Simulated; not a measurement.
# Dielectric response of SrZrO3 (001), SrO faces films, part 5 of 5

Aim: the electronic and static ε of perovskite SrZrO3 (001), SrO faces from films of several thicknesses in a field.

Plane-wave DFT, PBE, built-in PAW (the session's first sound run).

So far. Step 18 (Field on, atoms free, 27 atoms, units 5, field -0.03 …): The dipole is -0.0667 e·Å, and the gap on the mesh 3.258 eV. Step 19 (Response with the atoms relaxed, 27 atoms, units 5): The induced dipole is that of a conductor 23.94 Å thick.

## Step 22: The bulk crystal

This step: plane-wave DFT, PBE, built-in PAW.

System of this step: perovskite SrZrO3. The structure is cubic, space group Pm-3m (No. 221). Conventional cell: a = 4.100 Å, b = 4.100 Å, c = 4.100 Å, α = 90.00°, β = 90.00°, γ = 90.00°. Nearest to Sr lie 12 O at 2.90 Å. Zr has 6 O at 2.05 Å nearest. Nearest to O lie 2 Zr at 2.05 Å and 4 Sr at 2.90 Å. Farther neighbours and most contacts between anions are not listed.

Band edges are better read in the bulk than in a thin slab, where confinement and surface states shift them. The bulk run gives them against its mean potential.

Input file input.yaml:

```yaml
crystal:
  lattice:
    - [4.1, 0.0, 0.0]
    - [0.0, 4.1, 0.0]
    - [0.0, 0.0, 4.1]
  atoms:
    - { symbol: Sr, position: [0.0, 0.0, 0.0] }
    - { symbol: Zr, position: [0.5, 0.5, 0.5] }
    - { symbol: O, position: [0.5, 0.5, 0.0] }
    - { symbol: O, position: [0.0, 0.5, 0.5] }
    - { symbol: O, position: [0.5, 0.0, 0.5] }
kpoints:
  mp_grid: { grid: [8, 8, 8] }
  band_path: { path: [VBM, CBM], npoints: 1 }
hamiltonian:
  xc: pbe
scf:
  occupations: { method: fixed }
  convergence: { dr2_threshold: 1.0e-09 }
output:
  eigenvalues: true
checkpoint:
  write: bulk.run
  compress: false
  write_wavefunctions: false
```

On the command line:

```
> dft run input.yaml --threads 4 --pin off --max-ram 8192MiB --backend cpu --events-out ev --progress --plain --runs-dir out
```

Numbers of over 12 decimals in the logs are rounded to 6 here.

The program printed:

```text
[...]
Crystal: 5 atoms, lattice volume = 68.921 Å³
Basis set: ecut = 420 eV, 1357 PW (Γ)
Bands: 25, of which v1, the nominal top of the filled ones, is band 20 counted from 1 (19 counted from 0)
Symmetry: 48 space group operations
[...]
k-points: 35 of 512
[...]
SCF iter   1: F=—  HF=-9439.059163 eV  |F-HF|=—  |Δ(HF+E_count)|=         —  Δρ=1.06e-3  dr2=7.31e-4  ethr=1.77e-3  ⟨swp⟩=5.3  Hψ=3970  notcnv=0  defer=60
[...]
SCF iter   8: F=-9439.061801 eV  HF=-9439.061801 eV  |F-HF|=1.09e-11  |Δ(HF+E_count)|=   2.68e-9  Δρ=2.11e-7  dr2=4.17e-11  ethr=2.50e-12  ⟨swp⟩=10.5  Hψ=3657  notcnv=0
SCF 1 converged in 8 iterations: F = -9439.061801 eV  dr2 = 4.17e-11
[...]
SCF converged after 8 iterations
Free energy (F): -9439.061801 eV
[...]
Internal energy: -9439.061801 eV  (E = F + TS)
E sigma→0 (E₀):  -9439.061801 eV
Fermi energy:    9.479313 eV
[...]
--- Band table (eV; the first three rows and the last of 35) ---
  k-point 0: bands = [... 16 lower, 8.4290, 9.2458, 9.2458, 9.2458, 12.9204, 12.9204, 12.9204, 14.3141, ... 1 higher]
  k-point 1: bands = [... 16 lower, 8.3181, 8.7244, 9.2079, 9.2079, 12.9779, 13.2945, 13.2945, 14.6376, ... 1 higher]
  k-point 2: bands = [... 16 lower, 7.9499, 8.0728, 9.1541, 9.1541, 13.1292, 14.1793, 14.1793, 15.2015, ... 1 higher]
  k-point 34: bands = [... 16 lower, 5.9983, 9.4793, 9.4793, 9.4793, 15.7335, 15.7335, 15.7335, 17.0558, ... 1 higher]
```

The job ended after 3.4 s (4 threads of Intel Xeon Platinum 8259CL at 2.50GHz (Skylake/Cascade Lake), shared host; peak memory 0.4 GiB).

This step gave:

* gap on the k-mesh: 3.441 eV
* gap along the path: 3.441 eV
* smallest direct gap along the path: 3.675 eV
* gap, the smaller of path and mesh: 3.441 eV

The gap is 3.44 eV.

## Step 23: Band edges against the vacuum, levels PBE

This step: plane-wave DFT, PBE, built-in PAW; band edges against the vacuum, bulk levels by PBE.

System of this step: SrZrO3 (001), SrO faces, 5 units. The cell holds 27 atoms: 6 Sr, 16 O and 5 Zr. Cell: a = 4.100 Å, b = 4.100 Å, c = 38.500 Å, α = 90.0°, β = 90.0°, γ = 90.0°. It derives from SrZrO3 (perovskite SrZrO3). Vacuum lies along c.

The averaged potential in the middle of the thickest slab ties the bulk's levels to the vacuum level.

Input file align.yaml:

```yaml
surface:
  bulk: { run: bulk.run }
  slab: { run: rel5.run, axis: 3 }
  face: plus
  period: 4.1
```

On the command line:

```
> dft align-bands align.yaml -- --threads 4 --pin off
```

The program printed:

```text
plus face
ionisation energy 4.252 eV
electron affinity 0.811 eV
  bulk: levels by pbe on the potential of pbe; from 17.20 to 21.30 Å its average varies by 0.3946 eV and climbs by -0.0000; the bulk's density to 2.59 % (its layers are strained against the bulk's: take a thicker slab or side, or run the bulk at their strain); the bulk's run parts from the cell's at basis.xc_grid
  vacuum: slopes by 0.0000 eV/Å; line-up 10.1174 eV
  the slab's own level stands -0.230 eV from the bulk's
  of the slab's run: its band edges are its mesh's, and a band can turn off it. A run with kpoints.band_path: { path: [VBM, CBM], npoints: 1 } finds the zone's; about 19.250 Å the layers repeat after 4.2064 Å and not after the period of 4.1000 Å: give that distance, and run the bulk at this side's strain, or take a thicker slab or side; the potential's macroscopic average varies by 0.3946 eV from 17.200 to 21.300 Å, more than 0.03 eV: the crystal is too thin there to have an interior, or the window reaches out of it, or the period is not the layers'
```

Run time: 0.12 s. Hardware: 4 threads.

This step gave:

```yaml
ionisation_energy: 4.252 eV
electron_affinity: 0.8113 eV
slab_level_shift: -0.2305 eV
```

Check by hand: ionisation energy less affinity, 4.25 − (0.81) = 3.44 eV, is the bulk gap at this level.

The program warns that the averaged potential varies by 0.39 eV in the slab's middle, which these edges carry as an error.

## Step 24: The bulk with HSE06

This step: plane-wave DFT, HSE06, built-in PAW.

System of this step: perovskite SrZrO3. The structure is cubic, space group Pm-3m (No. 221). Conventional cell: a = 4.100 Å, b = 4.100 Å, c = 4.100 Å, α = 90.00°, β = 90.00°, γ = 90.00°. Nearest to Sr lie 12 O at 2.90 Å. Zr has 6 O at 2.05 Å nearest. O has 2 Zr at 2.05 Å and 4 Sr at 2.90 Å nearest. Farther neighbours and most contacts between anions are not listed.

A hybrid functional removes part of the gap error, and is affordable in the small bulk cell.

input.yaml, the sections that differ from step 22:

```yaml
kpoints:
  mp_grid: { grid: [6, 6, 6] }
hamiltonian:
  xc: hse06
scf:
  occupations: { method: fixed }
  convergence: { dr2_threshold: 1.0e-08 }
checkpoint:
  write: bulk-hse.run
  compress: false
  write_wavefunctions: false
# crystal, output: as in step 22
```

On the command line:

```
> dft run input.yaml --threads 4 --pin off --max-ram 8192MiB --backend cpu --events-out ev --progress --plain --runs-dir out
```

The program printed:

```text
[...]
davidson cushion auto → on  (no smearing: the cushion is to keep the highest requested band from converging to the state above it; pin scf.eigensolver.cushion to override)
Crystal: 5 atoms, lattice volume = 68.921 Å³
Basis set: ecut = 420 eV, 1357 PW (Γ)
Bands: 25, of which v1, the nominal top of the filled ones, is band 20 counted from 1 (19 counted from 0)
Symmetry: 48 space group operations
[...]
k-points: 20 of 216
[...]
SCF iter   1: F=—  HF=-9439.060657 eV  |F-HF|=—  |Δ(HF+E_count)|=         —  Δρ=1.39e-3  dr2=7.07e-4  ethr=1.77e-3  ⟨swp⟩=2.0  Hψ=3566  notcnv=0
[...]
SCF iter   2: F=-9439.061088 eV  HF=-9439.061056 eV  |F-HF|=3.19e-5  |Δ(HF+E_count)|=   3.99e-4  Δρ=7.17e-4  dr2=1.74e-4  ethr=1.77e-6  ⟨swp⟩=5.5  Hψ=1736  notcnv=0
SCF 1 stopped early in 2 iterations: F = -9439.061088 eV  dr2 = 1.74e-4
[...]
Exchange kernel: α = 0.2500, screened, ω = 0.2079 Å⁻¹, Wigner–Seitz truncation, v(0) = 1046.8248 eV·Å³, q-mesh 6×6×6, nearest image of the exchange supercell L = 24.60 Å, pair-density grid 20×20×20, without the augmentation charges, whose exchange is taken in its separable form by FFT convolution over the k-point mesh (sized by the pseudopotential files, 30×30×30 at the most), smooth part of the exact exchange by density-matrix convolution
Frozen-core exchange: fock
SCF iter   1: F=—  HF=-9443.690142 eV  |F-HF|=—  |Δ(HF+E_count)|=         —  Δρ=1.06e-2  dr2=1.21e-1  ethr=4.35e-6  ⟨swp⟩=7.4  Hψ=2551  notcnv=0
[...]
SCF iter   5: F=—  HF=-9443.665596 eV  |F-HF|=—  |Δ(HF+E_count)|=   1.97e-4  Δρ=1.95e-4  dr2=2.26e-4  ethr=2.18e-8  ⟨swp⟩=3.9  Hψ=2625  notcnv=0
eigensolver tolerance schedule calibrated: the retry pair's looser diagonalisation under-reported the residual by θ = 0.30 (0.17/decade); ethr = c·dr2/N_el runs at the constant in force after the calibration composes with the one it found (an armed cap, an earlier calibration), c = 3.7e-2
SCF iter   6: F=—  HF=-9443.667404 eV  |F-HF|=—  |Δ(HF+E_count)|=   1.81e-3  Δρ=1.12e-3  dr2=7.71e-4  ethr=1.15e-8  ⟨swp⟩=5.8  Hψ=2302  notcnv=0
SCF iter   7: F=-9443.667172 eV  HF=-9443.667173 eV  |F-HF|=3.61e-7  |Δ(HF+E_count)|=   2.31e-4  Δρ=3.53e-5  dr2=5.97e-6  ethr=1.15e-8  ⟨swp⟩=5.0  Hψ=2150  notcnv=0
SCF 2 stopped early in 7 iterations: F = -9443.667172 eV  dr2 = 5.97e-6
[...]
hybrid outer 1: dexx = +2.005e-2 eV, tail = 2.96e-5 eV
[...]
Frozen-core exchange: fock
SCF iter   1: F=—  HF=-9443.667043 eV  |F-HF|=—  |Δ(HF+E_count)|=         —  Δρ=1.26e-4  dr2=9.76e-6  ethr=3.70e-7  ⟨swp⟩=3.2  Hψ=1209  notcnv=0
[...]
SCF iter   4: F=-9443.667041 eV  HF=-9443.667041 eV  |F-HF|=4.51e-9  |Δ(HF+E_count)|=   1.12e-8  Δρ=3.65e-6  dr2=6.05e-9  ethr=1.09e-10  ⟨swp⟩=3.9  Hψ=1422  notcnv=0
SCF 3 converged in 4 iterations: F = -9443.667041 eV  dr2 = 6.05e-9
hybrid outer 2: dexx = +6.447e-7 eV, tail = 1.96e-8 eV, Δε = 1.88e-3 eV (about 5.51e-5 eV left of the loop's levels)
hybrid SCF converged: 2 outer / 11 inner (+2 warm-up), last move |dexx| = 6.45e-7 eV, tail = 1.96e-8 eV
[...]
Free energy (F): -9443.667041 eV
Frozen-core exchange: fock
[...]
Internal energy: -9443.667041 eV  (E = F + TS)
E sigma→0 (E₀):  -9443.667041 eV
Fermi energy:    8.448546 eV
[...]
--- Band table (eV; the first three rows and the last of 20) ---
  k-point 0: bands = [... 16 lower, 7.3044, 8.0921, 8.0921, 8.0921, 13.4021, 13.4021, 13.4021, 14.8005, ... 1 higher]
  k-point 1: bands = [... 16 lower, 7.1230, 7.2529, 8.0277, 8.0277, 13.5093, 14.0594, 14.0594, 15.3417, ... 1 higher]
  k-point 2: bands = [... 16 lower, 6.5986, 6.7934, 7.9574, 7.9574, 13.7559, 15.4478, 15.4478, 16.1917, ... 1 higher]
  k-point 19: bands = [... 16 lower, 4.6556, 8.4485, 8.4485, 8.4485, 16.3496, 16.3496, 16.3496, 17.9303, ... 1 higher]
```

Wall time 26 s (4 threads); peak memory 3 GiB; 89 s of CPU time.

This step gave:

```yaml
gap_on_the_k_mesh: 4.954 eV
```

The gap is 4.95 eV.

## Step 25: Band edges against the vacuum, levels HSE06

This step: plane-wave DFT, PBE, built-in PAW; band edges against the vacuum, bulk levels by HSE06.

System of this step: SrZrO3 (001), SrO faces, 5 units. The cell holds 27 atoms: 6 Sr, 16 O and 5 Zr. Its edges and angles: a = 4.100 Å, b = 4.100 Å, c = 38.500 Å, α = 90.0°, β = 90.0°, γ = 90.0°. It derives from SrZrO3 (perovskite SrZrO3). Vacuum lies along c.

The same line-up with the hybrid's levels.

Input file align.yaml:

```yaml
surface:
  bulk: { run: bulk.run, levels_from: { run: bulk-hse.run } }
  slab: { run: rel5.run, axis: 3 }
  face: plus
  period: 4.1
```

On the command line:

```
> dft align-bands align.yaml -- --threads 4 --pin off
```

The program printed:

```text
plus face
ionisation energy 5.283 eV
electron affinity 0.330 eV
  bulk: levels by hse06 on the potential of pbe; from 17.20 to 21.30 Å its average varies by 0.3946 eV and climbs by -0.0000; the bulk's density to 2.59 % (its layers are strained against the bulk's: take a thicker slab or side, or run the bulk at their strain); the bulk's run parts from the cell's at basis.xc_grid, basis.xc_grid of the levels' run
  vacuum: slopes by 0.0000 eV/Å; line-up 10.1174 eV
  of the bulk's run: of the levels' run: its band edges are its mesh's, and a band can turn off it. A run with kpoints.band_path: { path: [VBM, CBM], npoints: 1 } finds the zone's
[...]
```

The job ended after 0.16 s (4 threads).

Numbers from this step:

```yaml
ionisation_energy: 5.283 eV
electron_affinity: 0.3295 eV
```

Check by hand: ionisation energy less affinity, 5.28 − (0.33) = 4.95 eV, is the bulk gap at this level.

The program warns that the averaged potential varies by 0.39 eV in the slab's middle, which these edges carry as an error.

## Step 26: The same run with other settings

This step: plane-wave DFT, PBE, built-in PAW.

System of this step: SrZrO3 (001), SrO faces, 2 units. The cell holds 12 atoms: 3 Sr, 7 O and 2 Zr. Its edges and angles: a = 4.100 Å, b = 4.100 Å, c = 26.200 Å, α = 90.0°, β = 90.0°, γ = 90.0°. It derives from SrZrO3 (perovskite SrZrO3). Vacuum lies along c.

A run with a changed input: it repeats the earlier run at 0.1 V/Å, 2 units with scf.algorithm to density_mixing, scf.convergence.dr2_threshold from 1e-10 to 1e-11, scf.occupations.method from fixed to fermi_dirac and scf.occupations.width to 0.3.

Input file input.yaml:

```yaml
crystal:
  lattice:
    - [4.1, 0.0, 0.0]
    - [0.0, 4.1, 0.0]
    - [0.0, 0.0, 26.2]
  atoms:
    - { symbol: Sr, position: [0.0, 0.0, 0.3491301074] }
    - { symbol: O, position: [0.5, 0.5, 0.3390733855] }
    - { symbol: Zr, position: [0.5, 0.5, 0.4179064516] }
    - { symbol: O, position: [0.0, 0.5, 0.4194534325] }
    - { symbol: O, position: [0.5, 0.0, 0.4194534325] }
    - { symbol: Sr, position: [0.0, 0.0, 0.4999999996] }
    - { symbol: O, position: [0.5, 0.5, 0.4999999995] }
    - { symbol: Zr, position: [0.5, 0.5, 0.5820935487] }
    - { symbol: O, position: [0.0, 0.5, 0.580546568] }
    - { symbol: O, position: [0.5, 0.0, 0.580546568] }
    - { symbol: Sr, position: [0.0, 0.0, 0.6508698919] }
    - { symbol: O, position: [0.5, 0.5, 0.6609266148] }
kpoints:
  mp_grid: { grid: [6, 6, 1] }
hamiltonian:
  xc: pbe
scf:
  occupations: { method: fermi_dirac, width: 0.3 }
  convergence: { dr2_threshold: 1.0e-11 }
  algorithm: density_mixing
efield:
  axis: 3
  dipole_correction: true
  ramp_position: 0.97
  ramp_width: 0.06
  amplitude: 0.1
output:
  write_potential: true
  write_density: true
  volumetric_format: npy
```

On the command line:

```
> dft run input.yaml --threads 4 --pin off --max-ram 8192MiB --backend cpu --events-out ev --progress --plain --runs-dir out
```

The program printed:

```text
band count auto-derived: 68 (N_el = 96.0; filled up to band 48; 60 by the electrons, moments and atoms)
[...]
Crystal: 12 atoms, lattice volume = 440.422 Å³
Basis set: ecut = 420 eV, 8591 PW (Γ)
Bands: 68, of which v1, the nominal top of the filled ones, is band 48 counted from 1 (47 counted from 0)
Symmetry: 8 space group operations
k-points: 10 of 36
[...]
SCF iter   1: F=—  HF=-23006.751457 eV  |F-HF|=—  |Δ(HF+E_count)|=         —  Δρ=1.02e-1  dr2=5.43e1  ethr=3.10e-3  p=0.106 e·Å  D=4.37e-2 V/Å  ΔV_dip=-1.14 eV  dr2_dipole=2.08e-3  V_vac-E_F(+/−)=9.66/8.41 eV  ⟨swp⟩=16.3  Hψ=4740  notcnv=0
[...]
SCF iter  17: F=-22991.273742 eV  HF=-22991.273742 eV  |F-HF|=4.00e-11  |Δ(HF+E_count)|=  8.55e-10  Δρ=3.09e-8  dr2=4.68e-12  ethr=1.00e-12  p=0.092 e·Å  D=3.78e-2 V/Å  ΔV_dip=-0.99 eV  dr2_dipole=1.38e-12  V_vac-E_F(+/−)=3.27/1.86 eV  ⟨swp⟩=18.2  Hψ=4018  notcnv=0
SCF 1 converged in 17 iterations: F = -22991.273742 eV  dr2 = 4.68e-12
[...]
SCF converged after 17 iterations
Free energy (F): -22991.273742 eV
[...]
Internal energy: -22991.235688 eV  (E = F + TS)
E sigma→0 (E₀):  -22991.254715 eV
Entropy (-TS):   -0.038054 eV (-3.171 meV/atom)
Fermi energy:    2.810325 eV
Dipole field:    D = 0.037839 V/Å  (p = 0.092097 e·Å, saw-weighted, corrected)
Work function:   not extracted (applied field tilts the vacuum); planar V_es + V_field profile in the machine report
[...]
--- Band table (eV; the first three rows and the last of 10) ---
  k-point 0: bands = [... 44 lower, 0.3993, 0.6824, 0.6824, 0.8421, 3.9454, 4.1993, 4.3425, 4.3591, ... 16 higher]
  k-point 1: bands = [... 44 lower, 0.3794, 0.4717, 0.6260, 0.9124, 4.1977, 4.5910, 4.8193, 4.9601, ... 16 higher]
  k-point 2: bands = [... 44 lower, 0.4512, 0.5338, 0.7481, 0.9058, 4.8554, 5.2328, 5.2650, 5.9785, ... 16 higher]
  k-point 9: bands = [... 44 lower, 0.5352, 0.8318, 0.8318, 0.8349, 6.4180, 6.4180, 6.5952, 6.5952, ... 16 higher]
```

Run time: 21 s. Hardware: 4 threads; peak memory 1.1 GiB; 76 s of CPU time.

```
                     quantity  this run  earlier run  difference
dipole along the normal (e·Å)   0.09210      0.08179       0.010
```

It moves by +0.0103 e·Å.

The change shows in the results, which are not taken further.

## Step 27: A changed input: efield.amplitude = -0.3 and efield.ramp_width = 0.04

Another changed input: it repeats the earlier run at 0.1 V/Å, 2 units with efield.amplitude from 0.1 to -0.3 and efield.ramp_width from 0.06 to 0.04.

input.yaml, as its differences from that of step 26:

```diff
@@ -23,5 +23,4 @@
 scf:
-  occupations: { method: fermi_dirac, width: 0.3 }
-  convergence: { dr2_threshold: 1.0e-11 }
-  algorithm: density_mixing
+  occupations: { method: fixed }
+  convergence: { dr2_threshold: 1.0e-10 }
 efield:
@@ -30,4 +29,4 @@
   ramp_position: 0.97
-  ramp_width: 0.06
-  amplitude: 0.1
+  ramp_width: 0.04
+  amplitude: -0.3
 output:
```

The program printed:

```text
[...]
Crystal: 12 atoms, lattice volume = 440.422 Å³
Basis set: ecut = 420 eV, 8591 PW (Γ)
Bands: 60, of which v1, the nominal top of the filled ones, is band 48 counted from 1 (47 counted from 0)
Symmetry: 8 space group operations
k-points: 10 of 36
[...]
SCF iter   1: F=—  HF=-23006.793655 eV  |F-HF|=—  |Δ(HF+E_count)|=         —  Δρ=1.01e-1  dr2=5.39e1  ethr=3.10e-3  p=-0.319 e·Å  D=-1.31e-1 V/Å  ΔV_dip=3.43 eV  dr2_dipole=1.88e-2  V_vac-E_F(+/−)=10.41/14.38 eV  ⟨swp⟩=6.6  Hψ=2555  notcnv=0  defer=84
[...]
SCF iter  15: F=-22991.301229 eV  HF=-22991.301229 eV  |F-HF|=0.00e0  |Δ(HF+E_count)|=  5.60e-10  Δρ=1.49e-7  dr2=5.80e-11  ethr=1.00e-12  p=-0.246 e·Å  D=-1.01e-1 V/Å  ΔV_dip=2.65 eV  dr2_dipole=4.13e-13  V_vac-E_F(+/−)=2.01/6.77 eV  ⟨swp⟩=24.1  Hψ=4690  notcnv=0
SCF 1 converged in 15 iterations: F = -22991.301229 eV  dr2 = 5.80e-11
[...]
SCF converged after 15 iterations
[...]
Free energy (F): -22991.301229 eV
[...]
Internal energy: -22991.301229 eV  (E = F + TS)
E sigma→0 (E₀):  -22991.301229 eV
Fermi energy:    0.957800 eV
Dipole field:    D = -0.100964 V/Å  (p = -0.245740 e·Å, saw-weighted, corrected)
Work function:   not extracted (applied field tilts the vacuum); planar V_es + V_field profile in the machine report
[...]
--- Band table (eV; the first three rows and the last of 10) ---
  k-point 0: bands = [... 44 lower, 0.3137, 0.7369, 0.7369, 0.8637, 3.3964, 4.0863, 4.2722, 4.4090, ... 8 higher]
  k-point 1: bands = [... 44 lower, 0.2371, 0.5884, 0.6728, 0.9394, 3.6369, 4.5301, 4.7014, 4.9453, ... 8 higher]
  k-point 2: bands = [... 44 lower, 0.3851, 0.5696, 0.7707, 0.9409, 4.3100, 5.2112, 5.2348, 5.5932, ... 8 higher]
  k-point 9: bands = [... 44 lower, 0.6066, 0.8696, 0.8862, 0.8862, 6.1574, 6.1574, 6.4034, 6.7574, ... 8 higher]
```

The job ended after 14 s (4 threads; peak memory 0.99 GiB; 53 s of CPU time).

Numbers from this step:

* gap on the k-mesh: 2.439 eV
* dipole along the normal: -0.2457 e·Å

```
                     quantity  this run  earlier run  difference
dipole along the normal (e·Å)   -0.2457      0.08179       -0.33
       gap on the k-mesh (eV)     2.439        2.995       -0.56
```

The applied field differs between the two, so the dipoles differ in any case.

Besides the dipole, what moves beyond 0.01 in its unit (for the dipole 0.5 % and 5e-5 e·Å): gap on the k-mesh (-0.556 eV).

## Step 28: Results

- electronic ε from the thickness series: 4.46
- local electronic ε, middle of 5 units: 4.55
- ionisation energy, levels by PBE: 4.25 eV
- electron affinity, levels by PBE: 0.811 eV
- ionisation energy, levels by HSE06: 5.28 eV
- electron affinity, levels by HSE06: 0.330 eV

**Reading.** The films give an electronic ε of 4.46; a static ε was not obtained. The slope of the series and the field inside the thickest film give 4.46 and 4.55, in agreement. With relaxed atoms the series gives no finite ε: the film is polar, near an instability or conducts. HSE06 levels deepen the valence edge by 1.03 eV on the same PBE surface dipole. The alignment warns that the averaged potential still varies by 0.39 eV in the slab's middle, which the band edges carry as an error. The in-plane lattice constants are held at typed bulk values. Semilocal functionals tend to overestimate the electronic ε a little.

[Logs are printed without paths, hosts, clocks, repeated set-up lines and the standing remarks that a program may print on its own settings, such as how far it seeks lower states.]

[Hosts, paths, dates, database ids (printed as entryN), source tags and the programs' standing remarks are cut or masked in the printed files.]

[Maps of the electrostatic potential energy from the program leave out the sawtooth potential of an applied field or a dipole correction, so their vacuum need not be flat; planar profiles and work functions include it.]
